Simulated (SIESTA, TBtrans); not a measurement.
# 21 atomic layers of GaAs(001), As-terminated, between Au(100) leads (relaxed at zero bias, lead layers held): electron transport, part 2 of 3

A study of how the conductance of 21 atomic layers of GaAs(001), As-terminated, between Au(100) leads (relaxed at zero bias, lead layers held) changes with the level of theory. The current runs along the third cell vector; the first and last atoms are layers of the leads.

SIESTA 5.4.2 and TBtrans 5.4.2; PBE, numerical atomic orbitals (DZP), PseudoDojo norm-conserving files converted to PSML; other levels are named step by step (the session's first sound run).

So far. Step 2 (Relaxation with the leads held): The path lists 7 of the run's 8 geometries; the energy of the last one is missing from the table. From the first geometry to the last the energy changes by -0.428 eV. Step 3 (Bulk run of the lead): SIESTA lists orbital radii in bohr. The longest on the lead's atoms, 6.13 bohr, is 3.24 Å, so two such orbitals overlap up to 6.49 Å; the nearest atoms of layers two apart are 10.63 Å apart.

## Step 4: The junction at zero bias, case PBE, DZP, periodic

This step: PBE, numerical atomic orbitals (DZP), PseudoDojo norm-conserving files converted to PSML; periodic run of the junction (SIESTA 5.4.2).

System of this step: 21 atomic layers of GaAs(001), As-terminated, between Au(100) leads as built, then relaxed. The cell holds 47 atoms: 26 Au, 11 As and 10 Ga. Its edges and angles: a = 4.170 Å, b = 4.170 Å, c = 56.313 Å, α = 90.0°, β = 90.0°, γ = 90.0°. Regions: left electrode layer, 8 atoms (8 Au); scattering region, 31 atoms (10 Au, 11 As and 10 Ga); right electrode layer, 8 atoms (8 Au). The structure's axis is c.

The junction runs as a periodic cell, and its Hamiltonian is saved for the transmission.

File DEV.fdf:

```
SystemLabel DEV
NumberOfAtoms 47
NumberOfSpecies 3
%block ChemicalSpeciesLabel
  1 79 Au
  2 33 As
  3 31 Ga
%endblock ChemicalSpeciesLabel
LatticeConstant 1.0 Ang
%block LatticeVectors
  4.170000 0.000000 0.000000
  0.000000 4.170000 0.000000
  0.000000 0.000000 56.313324
%endblock LatticeVectors
AtomicCoordinatesFormat Ang
%block AtomicCoordinatesAndAtomicSpecies
  0.000000 0.000000 1.042500 1
  2.085000 2.085000 1.042500 1
  2.085000 0.000000 3.127500 1
  0.000000 2.085000 3.127500 1
  0.000000 0.000000 5.212500 1
  2.085000 2.085000 5.212500 1
  2.085000 0.000000 7.297500 1
  0.000000 2.085000 7.297500 1
  -0.000000 -0.000000 9.322740 1
  2.085000 2.085000 9.309834 1
  2.085000 -0.000000 11.226918 1
  -0.000000 2.085000 11.549858 1
  -0.000000 0.000000 13.155465 2
  2.085000 0.000000 14.565738 3
  2.085000 2.085000 15.923723 2
  0.000000 2.085000 17.321046 3
  0.000000 0.000000 18.705238 2
  2.085000 0.000000 20.105511 3
  2.085000 2.085000 21.506210 2
  0.000000 2.085000 22.910005 3
  -0.000000 -0.000000 24.314303 2
  2.085000 0.000000 25.716566 3
  2.085000 2.085000 27.121456 2
  -0.000000 2.085000 28.522375 3
  0.000000 0.000000 29.927001 2
  2.085000 0.000000 31.326793 3
  2.085000 2.085000 32.731164 2
  0.000000 2.085000 34.128121 3
  -0.000000 0.000000 35.526646 2
  2.085000 -0.000000 36.909143 3
  2.085000 2.085000 38.301627 2
  0.000000 2.085000 39.663791 3
  0.000000 -0.000000 41.077780 2
  2.085000 0.000000 42.685395 1
  0.000000 2.085000 43.002427 1
  0.000000 0.000000 44.921355 1
  2.085000 2.085000 44.941313 1
  2.085000 -0.000000 46.971616 1
  -0.000000 2.085000 46.978520 1
  0.000000 0.000000 49.015824 1
  2.085000 2.085000 49.015824 1
  2.085000 0.000000 51.100824 1
  0.000000 2.085000 51.100824 1
  0.000000 0.000000 53.185824 1
  2.085000 2.085000 53.185824 1
  2.085000 0.000000 55.270824 1
  0.000000 2.085000 55.270824 1
%endblock AtomicCoordinatesAndAtomicSpecies
XC.Functional GGA
XC.Authors PBE
PAO.BasisSize DZP
PAO.EnergyShift 0.01 Ry
PAO.SplitNorm 0.15
Mesh.Cutoff 300 Ry
ElectronicTemperature 300 K
Spin non-polarized
MaxSCFIterations 200
SCF.MustConverge true
SCF.DM.Tolerance 0.0001
SCF.H.Tolerance 0.001 eV
SCF.Mixer.Method Pulay
SCF.Mixer.Weight 0.05
SCF.Mixer.History 10
WriteMullikenPop 1
%block kgrid.MonkhorstPack
  6 0 0 0.0
  0 6 0 0.0
  0 0 2 0.0
%endblock kgrid.MonkhorstPack
%block TS.Elecs
  Left
  Right
%endblock TS.Elecs
%block TS.Elec.Left
  HS ELEC.TSHS
  DM-init bulk
  chemical-potential Left
  semi-inf-direction -A3
  electrode-position 1
  bulk true
  Eta 0.0001 eV
  Out-of-core true
  tbt.Out-of-core false
%endblock TS.Elec.Left
%block TS.Elec.Right
  HS ELEC.TSHS
  DM-init bulk
  chemical-potential Right
  semi-inf-direction +A3
  electrode-position end -1
  bulk true
  Eta 0.0001 eV
  Out-of-core true
  tbt.Out-of-core false
%endblock TS.Elec.Right
%block TS.ChemPots
  Left
  Right
%endblock TS.ChemPots
%block TS.ChemPot.Left
  mu V/2
  contour.eq
    begin
      C-Left
      T-Left
    end
%endblock TS.ChemPot.Left
%block TS.Contour.C-Left
  part circle
  from -130.0 eV + V/2 to -10 kT + V/2
  points 40
  method g-legendre
%endblock TS.Contour.C-Left
%block TS.Contour.T-Left
  part tail
  from prev to inf
  points 10
  method g-fermi
%endblock TS.Contour.T-Left
%block TS.ChemPot.Right
  mu -V/2
  contour.eq
    begin
      C-Right
      T-Right
    end
%endblock TS.ChemPot.Right
%block TS.Contour.C-Right
  part circle
  from -130.0 eV - V/2 to -10 kT - V/2
  points 40
  method g-legendre
%endblock TS.Contour.C-Right
%block TS.Contour.T-Right
  part tail
  from prev to inf
  points 10
  method g-fermi
%endblock TS.Contour.T-Right
TS.Elecs.Neglect.Principal true
TS.Contours.Eq.Pole 2.5 eV
%block TS.Contours.nEq
  neq
%endblock TS.Contours.nEq
%block TS.Contour.nEq.neq
  part line
  from -|V|/2 - 5 kT to |V|/2 + 5 kT
  delta 0.02 eV
  method mid-rule
%endblock TS.Contour.nEq.neq
Diag.ParallelOverK true
SaveElectrostaticPotential true
DM.UseSaveDM true
SolutionMethod diagon
TS.HS.Save true
```

Launch:

```
OMP_NUM_THREADS=1 mpirun -n 4 siesta DEV.fdf > periodic.scf0.out
```

The log of the run:

```text
[set-up: chosen lines alone; mixer, timer, moment and ruler lines and repeats of a warning are left out throughout]
                           *  WELCOME TO SIESTA  *
reinit: Reading from file DEV.fdf
reinit: System Label: DEV
Semicore shell(s) with  8 electrons included in the valence for Au
Semicore shell(s) with 10 electrons included in the valence for As
Semicore shell(s) with 10 electrons included in the valence for Ga
# WARNING: This information might be incomplete!
siesta: System type = bulk
initatomlists: Number of atoms, orbitals, and projectors:     47   872  1028
redata: Spin configuration                          = none
redata: Mesh Cutoff                                 =   300.0000 Ry
redata: Max. number of SCF Iter                     =      200
Total number of electrons:   789.000000
siesta: k-grid: Number of k-points = 46
Attempting to read DM from file... Failed...
InitMesh: MESH = 48 x 48 x 600 = 1382400
InitMesh: Mesh cutoff (required, used) =   300.000   313.749 Ry
[...]
iscf     Eharris(eV)        E_KS(eV)     FreeEng(eV)     dDmax    Ef(eV) dHmax(eV)
   scf:    1  -115322.928105  -143339.910646  -143340.102605  1.701420 -0.508920888.785658
   scf:    2  4977228.027522  1458428.962527  1458428.928212 31.716929 -6.002333**********
   scf:    3  -207412.929682  -156781.437310  -156781.487604 31.537062 -2.087956156.414176
   scf:    4  -157041.285493  -157064.712698  -157064.747546  0.591979 -2.070888122.025125
   scf:    5  -157156.397434  -157176.264475  -157176.296351  0.173365 -2.101394 92.813039
   scf:    6  -157297.571111  -157268.301000  -157268.332750  0.112267 -2.113295 47.842818
   scf:    7  -157346.418962  -157322.760911  -157322.781528  0.237507 -2.124149 12.395962
   scf:    8  -157334.914287  -157329.622133  -157329.640554  0.068387 -2.154373 10.574125
   scf:    9  -157364.777311  -157350.697380  -157350.714619  0.259020 -2.301274  9.055428
   scf:   10  -157358.506776  -157355.408250  -157355.429728  0.130550 -2.358846  8.752524
   scf:   11  -157357.190335  -157356.809552  -157356.832369  0.095812 -2.446058  9.544904
   scf:   12  -157358.315633  -157357.707563  -157357.729452  0.038103 -2.496442  5.946773
   scf:   13  -157358.407021  -157358.197053  -157358.218322  0.032783 -2.554765  2.806473
   scf:   14  -157358.312578  -157358.263233  -157358.284724  0.006834 -2.578018  1.993026
   scf:   15  -157358.320610  -157358.299498  -157358.321131  0.005798 -2.599549  1.324192
   scf:   16  -157358.342065  -157358.333137  -157358.354592  0.007493 -2.621753  0.292776
   scf:   17  -157358.343148  -157358.339014  -157358.360448  0.005133 -2.631141  0.264201
   scf:   18  -157358.342528  -157358.341045  -157358.362481  0.001716 -2.631352  0.203887
   scf:   19  -157358.343911  -157358.342716  -157358.364135  0.003679 -2.637348  0.156106
   scf:   20  -157358.345363  -157358.344225  -157358.365601  0.001899 -2.639188  0.069731
   scf:   21  -157358.345115  -157358.344795  -157358.366135  0.001767 -2.641395  0.032234
   scf:   22  -157358.344837  -157358.344822  -157358.366161  0.000323 -2.641581  0.019773
   scf:   23  -157358.344856  -157358.344842  -157358.366186  0.000259 -2.642094  0.013235
   scf:   24  -157358.344872  -157358.344860  -157358.366211  0.000301 -2.642577  0.007320
   scf:   25  -157358.344870  -157358.344865  -157358.366217  0.000097 -2.642689  0.004780
   scf:   26  -157358.344876  -157358.344871  -157358.366222  0.000167 -2.642755  0.004302
   scf:   27  -157358.344890  -157358.344881  -157358.366231  0.000389 -2.642785  0.002657
   scf:   28  -157358.344888  -157358.344885  -157358.366233  0.000236 -2.642808  0.001970
   scf:   29  -157358.344889  -157358.344887  -157358.366234  0.000140 -2.642810  0.001378
   scf:   30  -157358.344888  -157358.344887  -157358.366235  0.000024 -2.642818  0.000895
SCF Convergence by DM+H criterion
max |DM_out - DM_in|         :     0.0000243777
max |H_out - H_in|      (eV) :     0.0008947035
SCF cycle converged after 30 iterations
[...]
siesta: E_KS(eV) =          -157358.3449
[...]
Max    0.326409    constrained
[...]
siesta: Final energy (eV):
siesta:  Band Struct. =  -23494.275382
siesta:       Kinetic =   69983.516339
siesta:       Hartree =  370674.981274
siesta:         Edftu =       0.000000
siesta:       Eso     =       0.000000
siesta:    Ext. field =       0.000000
siesta:         Exch. =  -29499.236142
siesta:         Corr. =   -1733.907911
siesta:     Bulk bias =       0.000000
siesta:   Exch.-corr. =  -31233.144052
siesta:  Ion-electron = -813131.971622
siesta:       Ion-ion =  246348.273175
siesta:       Ekinion =       0.000000
siesta: D3 dispersion =       0.000000
siesta:         Total = -157358.344887
siesta:         Fermi =      -2.642818
[...]
WARNING: BASIS_ENTHALPY and BASIS_HARRIS_ENTHALPY files are deprecated. They will be removed in future releases.
[...]
Job completed
Job completed
```

It took 14 min on 4 MPI ranks of Arm Neoverse V2, shared host; peak memory 1.9 GiB.

This step gave:

* free energy: -157358.3662 eV
* Fermi energy: -2.643 eV
* orbitals: 872
* lead step: -0.03221 eV

This run is periodic; the leads' self-energies come in only at the next step. Counted from each run's Fermi level, the end layer's on-site energies lie 0.032 eV from those of the bulk electrode, a small step on average.

## Step 5: T(E) at 0 V, case PBE, DZP, periodic

This step: PBE, numerical atomic orbitals (DZP), PseudoDojo norm-conserving files converted to PSML; Hamiltonian of the periodic cell between leads' self-energies (TBtrans 5.4.2).

With the Hamiltonian fixed, the transmission follows on an energy grid along the real axis; no further self-consistency is needed.

File TBT.fdf:

```
TS.Voltage 0 eV
TBT.HS DEV.TSHS
%block TBT.k
  8 0 0 0.0
  0 8 0 0.0
  0 0 1 0.0
%endblock TBT.k
%block TBT.Contour.line
  from -1.02 eV to 1.02 eV
  delta 0.04 eV
  method mid-rule
%endblock TBT.Contour.line
TBT.T.Bulk true
TBT.DOS.Gf true
TBT.T.Eig 3
TBT.Elecs.Eta 0.0001 eV
%include DEV.fdf
```

Launch:

```
OMP_NUM_THREADS=1 mpirun -n 4 tbtrans TBT.fdf > periodic.tbt0.out
```

The log of the run:

```text
[set-up: chosen lines alone; mixer, timer, moment and ruler lines and repeats of a warning are left out throughout]
                           *  WELCOME TO TBtrans  *
reinit: Reading from file TBT.fdf
reinit: System Label: DEV
tbt: Number of transport k-points = 34
tbt: Electronic temperature (reference)             =  300.0000 K
tbt: No applied bias
tbt:           >> Electrodes <<
tbt: >> Left
tbt:   Chemical shift                               =    0.000000 eV
tbt:   Electronic temperature                       =  300.000000 K
tbt:   Electrode self-energy imaginary Eta          =  0.1000E-03 eV
tbt: >> Right
tbt:   Chemical shift                               =    0.000000 eV
tbt:   Electronic temperature                       =  300.000000 K
tbt:   Electrode self-energy imaginary Eta          =  0.1000E-03 eV
ts:              >> TBtrans contour <<
 Left principal cell is perfect!
 Right principal cell is perfect!
Region (31): [A]-device
  [ 9 -- 39 ]
  [ 1 -- 8 ]
  [ 9 -- 14 ]
  [ 40 -- 47 ]
  [ 33 -- 39 ]
Region (6): [TRI] device region
tbt: [memory] sum of electrode and sparse: 16.473 MB
tbt: Estimated file size of DEV.TBT.nc: 5.817 MB
[...]
Currents (ensure entire Fermi function window):
Left -> Right, V [V] / I [A]:  0.00000     V /  0.00000     A
Left -> Right, V [V] / P [W]:  0.00000     V /  0.00000     W
```

The job ended after 2.5 min (4 MPI ranks; peak memory 0.26 GiB).

Numbers from this step:

```yaml
transmission_at_the_fermi_level: 0.01743
open_channels_of_the_lead: 1.827
conductance: 0.01757 G₀
conductance_per_area: 7.83e12 S/m²
thermopower: -3.068 μV/K
```

One spin. The transmission by energy, zero at the Fermi level:

```
energy (eV)  transmission
     -1.000        0.0893
     -0.960        0.0895
     -0.880        0.0584
     -0.840        0.0397
     -0.800        0.0736
     -0.760        0.0823
     -0.720        0.0626
     -0.680        0.0698
     -0.640        0.0375
     -0.560        0.0110
     -0.520        0.0109
     -0.440        0.0148
     -0.400        0.0161
     -0.360        0.0160
     -0.280        0.0160
     -0.240        0.0163
     -0.200        0.0166
     -0.120        0.0172
     -0.080        0.0173
     -0.040        0.0173
      0.000        0.0174
      0.040        0.0177
      0.080        0.0182
      0.120        0.0194
      0.200        0.0249
      0.240        0.0279
      0.280        0.0299
      0.360        0.0333
      0.400        0.0348
      0.440        0.0367
      0.520        0.0457
      0.560        0.0557
      0.640        0.0909
      0.680         0.110
      0.720         0.131
      0.800         0.157
      0.840         0.170
      0.880         0.183
      0.960         0.203
      1.000         0.220
```

At the mean Fermi level; k in fractions of b1, b2. Transmission by k:

```
    k1     k2   weight         t
-0.375      0  0.03125   0.01135
 -0.25      0  0.03125  0.005236
-0.125      0  0.03125  0.003965
     0      0  0.01562    0.9815
   0.5      0  0.01562   0.02442
-0.375  0.125  0.03125   1.58e-6
 -0.25  0.125  0.03125   1.51e-4
-0.125  0.125  0.03125   6.00e-4
     0  0.125  0.03125  0.004106
 0.125  0.125  0.03125   6.00e-4
  0.25  0.125  0.03125   1.51e-4
 0.375  0.125  0.03125   1.58e-6
   0.5  0.125  0.03125   3.74e-7
-0.375   0.25  0.03125   4.19e-8
 -0.25   0.25  0.03125   4.51e-8
-0.125   0.25  0.03125   1.72e-4
     0   0.25  0.03125  0.005327
 0.125   0.25  0.03125   1.72e-4
  0.25   0.25  0.03125   4.51e-8
 0.375   0.25  0.03125   4.19e-8
   0.5   0.25  0.03125   4.01e-8
-0.375  0.375  0.03125   3.42e-7
 -0.25  0.375  0.03125   4.43e-8
-0.125  0.375  0.03125   1.57e-6
     0  0.375  0.03125   0.01146
 0.125  0.375  0.03125   1.57e-6
  0.25  0.375  0.03125   4.43e-8
 0.375  0.375  0.03125   3.42e-7
   0.5  0.375  0.03125   2.72e-7
-0.375    0.5  0.03125   2.64e-7
 -0.25    0.5  0.03125   3.60e-8
-0.125    0.5  0.03125   3.25e-7
     0    0.5  0.01562    0.0232
   0.5    0.5  0.01562  1.96e-15
```

Mulliken DOS an atom, one spin over height of the atomic layer and energy from the Fermi level.

Values in states/eV, 12 rows by 16 columns, each cell a mean:
```
0.123 0.112 0.090 0.061 0.059 0.063 0.061 0.064 0.063 0.063 0.059 0.060 0.073 0.109 0.114 0.125
0.146 0.113 0.084 0.055 0.045 0.046 0.051 0.055 0.054 0.047 0.044 0.050 0.068 0.104 0.126 0.163
0.125 0.107 0.076 0.047 0.030 0.027 0.026 0.025 0.026 0.026 0.027 0.040 0.060 0.099 0.115 0.137
0.125 0.114 0.077 0.040 0.022 0.016 0.012 0.010 0.011 0.014 0.018 0.032 0.057 0.105 0.119 0.134
0.139 0.173 0.090 0.040 0.023 0.014 0.009 0.008 0.008 0.011 0.018 0.033 0.065 0.154 0.155 0.137
0.154 0.244 0.086 0.035 0.018 0.010 0.006 0.005 0.005 0.007 0.013 0.027 0.060 0.188 0.182 0.127
0.159 0.197 0.077 0.032 0.017 0.008 0.005 0.004 0.004 0.006 0.012 0.026 0.058 0.154 0.169 0.139
0.141 0.170 0.073 0.032 0.019 0.011 0.006 0.005 0.005 0.008 0.015 0.028 0.058 0.134 0.183 0.239
0.145 0.144 0.064 0.027 0.016 0.011 0.009 0.008 0.008 0.010 0.013 0.024 0.051 0.112 0.142 0.147
0.136 0.153 0.069 0.035 0.023 0.020 0.021 0.022 0.019 0.019 0.021 0.032 0.060 0.120 0.149 0.134
0.147 0.188 0.078 0.048 0.040 0.047 0.060 0.068 0.060 0.056 0.052 0.052 0.071 0.141 0.235 0.160
0.160 0.198 0.090 0.058 0.043 0.038 0.033 0.028 0.029 0.032 0.040 0.055 0.080 0.153 0.182 0.132
```
Columns: height of the atomic layer (Å) from 9.32 to 47.0 (not evenly spaced); rows upwards: energy from the Fermi level (eV) from -1 to 1.

One spin. Table of open channels of the lead by energy, zero at the Fermi level:

```
energy (eV)  open channels of the lead
     -1.000                       1.58
     -0.920                       1.58
     -0.800                       1.70
     -0.720                       1.70
     -0.600                       1.76
     -0.520                       1.76
     -0.440                       1.76
     -0.320                       1.70
     -0.240                       1.70
     -0.160                       1.83
     -0.040                       1.83
      0.000                       1.83
      0.040                       1.83
      0.160                       2.01
      0.240                       2.01
      0.320                       2.01
      0.440                       2.01
      0.520                       2.01
      0.600                       2.01
      0.720                       2.01
      0.800                       2.14
      0.920                       2.14
      1.000                       1.89
```

One spin; device region. The density of states, device by energy, zero at the Fermi level; read off at these points:

```
energy (eV)  density of states, device (states/eV)
     -1.000                                   2.87
     -0.960                                   2.86
     -0.880                                   3.24
     -0.840                                   2.83
     -0.800                                   2.97
     -0.760                                   5.08
     -0.720                                   2.66
     -0.680                                   2.67
     -0.640                                   2.53
     -0.560                                   2.23
     -0.520                                   2.20
     -0.440                                   2.29
     -0.400                                   2.26
     -0.360                                   2.14
     -0.280                                   2.13
     -0.240                                   4.25
     -0.200                                   2.72
     -0.120                                   2.35
     -0.080                                   2.44
     -0.040                                   2.69
      0.000                                   2.58
      0.040                                   2.35
      0.080                                   2.42
      0.120                                   2.91
      0.160                                   3.03
      0.200                                   2.80
      0.240                                   2.43
      0.280                                   2.27
      0.360                                   2.15
      0.400                                   2.11
      0.440                                   2.09
      0.520                                   2.09
      0.560                                   2.13
      0.640                                   2.24
      0.680                                   2.82
      0.720                                   2.74
      0.800                                   2.76
      0.840                                   2.77
      0.880                                   2.74
      0.960                                   2.62
      1.000                                   2.80
```

Table of eigenchannel transmission by energy, zero at the Fermi level:

```
energy (eV)  channel 1  channel 2
     -1.000     0.0873    0.00197
     -0.960     0.0883    0.00117
     -0.880     0.0578     5.5e-4
     -0.840     0.0393     4.2e-4
     -0.800     0.0732     3.4e-4
     -0.720     0.0624     2.4e-4
     -0.680     0.0696     2.2e-4
     -0.640     0.0373     2.0e-4
     -0.560     0.0108     1.7e-4
     -0.520     0.0107     1.7e-4
     -0.440     0.0146     1.7e-4
     -0.400     0.0159     1.7e-4
     -0.360     0.0158     1.8e-4
     -0.280     0.0158     2.2e-4
     -0.240     0.0160     2.4e-4
     -0.200     0.0163     2.8e-4
     -0.120     0.0168     4.0e-4
     -0.080     0.0168     4.8e-4
     -0.040     0.0168     5.4e-4
      0.000     0.0168     6.1e-4
      0.040     0.0170     6.8e-4
      0.080     0.0175     7.7e-4
      0.120     0.0185     8.8e-4
      0.200     0.0237    0.00121
      0.240     0.0265    0.00147
      0.280     0.0281    0.00181
      0.360     0.0303    0.00301
      0.400     0.0307    0.00408
      0.440     0.0310    0.00568
      0.520     0.0353     0.0104
      0.560     0.0419     0.0138
      0.640     0.0666     0.0243
      0.680     0.0798     0.0303
      0.720     0.0955     0.0359
      0.800      0.115     0.0421
      0.840      0.130     0.0399
      0.880      0.145     0.0378
      0.960      0.162     0.0409
      1.000      0.177     0.0429
```

The conductance is 0.0176 G0. The largest eigenchannels at the Fermi level pass 0.017 and 6.1e-4 (means over the transverse mesh). The thermopower is negative, since T(E) rises through the Fermi level. A single transverse k-point gives 88 % of T at the Fermi level, so the value hangs on the mesh. By hand: With G0 = 2e²/h = 77.48 µS, G = 0.0176 × 77.48 µS = 1.36 µS, a resistance of 735 kΩ a cell. Per area that is a resistance of 0.128 Ω µm². The largest transmission lies at normal incidence, 0.98.

(Part 2 of 3 ends here.)

[Logs are printed without paths, hosts, clocks, repeated set-up lines and the standing remarks that a program may print on its own settings, such as how far it seeks lower states.]

[Hosts, paths, dates, database ids (printed as entryN), source tags and the programs' standing remarks are cut or masked in the printed files.]

[The hand estimate by Mott's formula is printed only where it lies within 25 % of the full integral.]
